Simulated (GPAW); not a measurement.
# Calculated records

1T-SiTe2 monolayer: work function by functional and basis. The cell holds 3 atoms: 2 Te and 1 Si. Its edges and angles: a = 3.793 Å, b = 3.793 Å, c = 21.246 Å, α = 90.0°, β = 90.0°, γ = 120.0°. Vacuum lies along c. The calculation used GPAW, PAW setups; slab in vacuum (and 2 further levels or steps) in GPAW 26.7.0, with mode pw, cutoff 400 eV, PBE, k mesh (9, 9), fermi-dirac smearing, smearing width 0.05 eV, nbands 200, dipole on, probe 6.8 Å, vac 9 Å in one of its runs. The work function, upper and lower face is 4.768 and 4.762 eV and the dipole along the normal is -0.0010 e Å, near the numerical noise. It took 10 runs, 6.8 min in all on 1 thread of Arm Neoverse V2, shared host (the runs of this entry). With plane waves and PBE the work function is 4.77 eV on the upper face and 4.76 eV on the lower. Over the sound runs of the table the upper face's work function spans 4.601 (lcao) to 5.087 eV (vdW-DF2). The layer's cell and atoms come from the relaxation; spin-orbit coupling and temperature are left out.

[Hosts, paths, dates, database ids (printed as entryN), source tags and the programs' standing remarks are cut or masked in the printed files.]
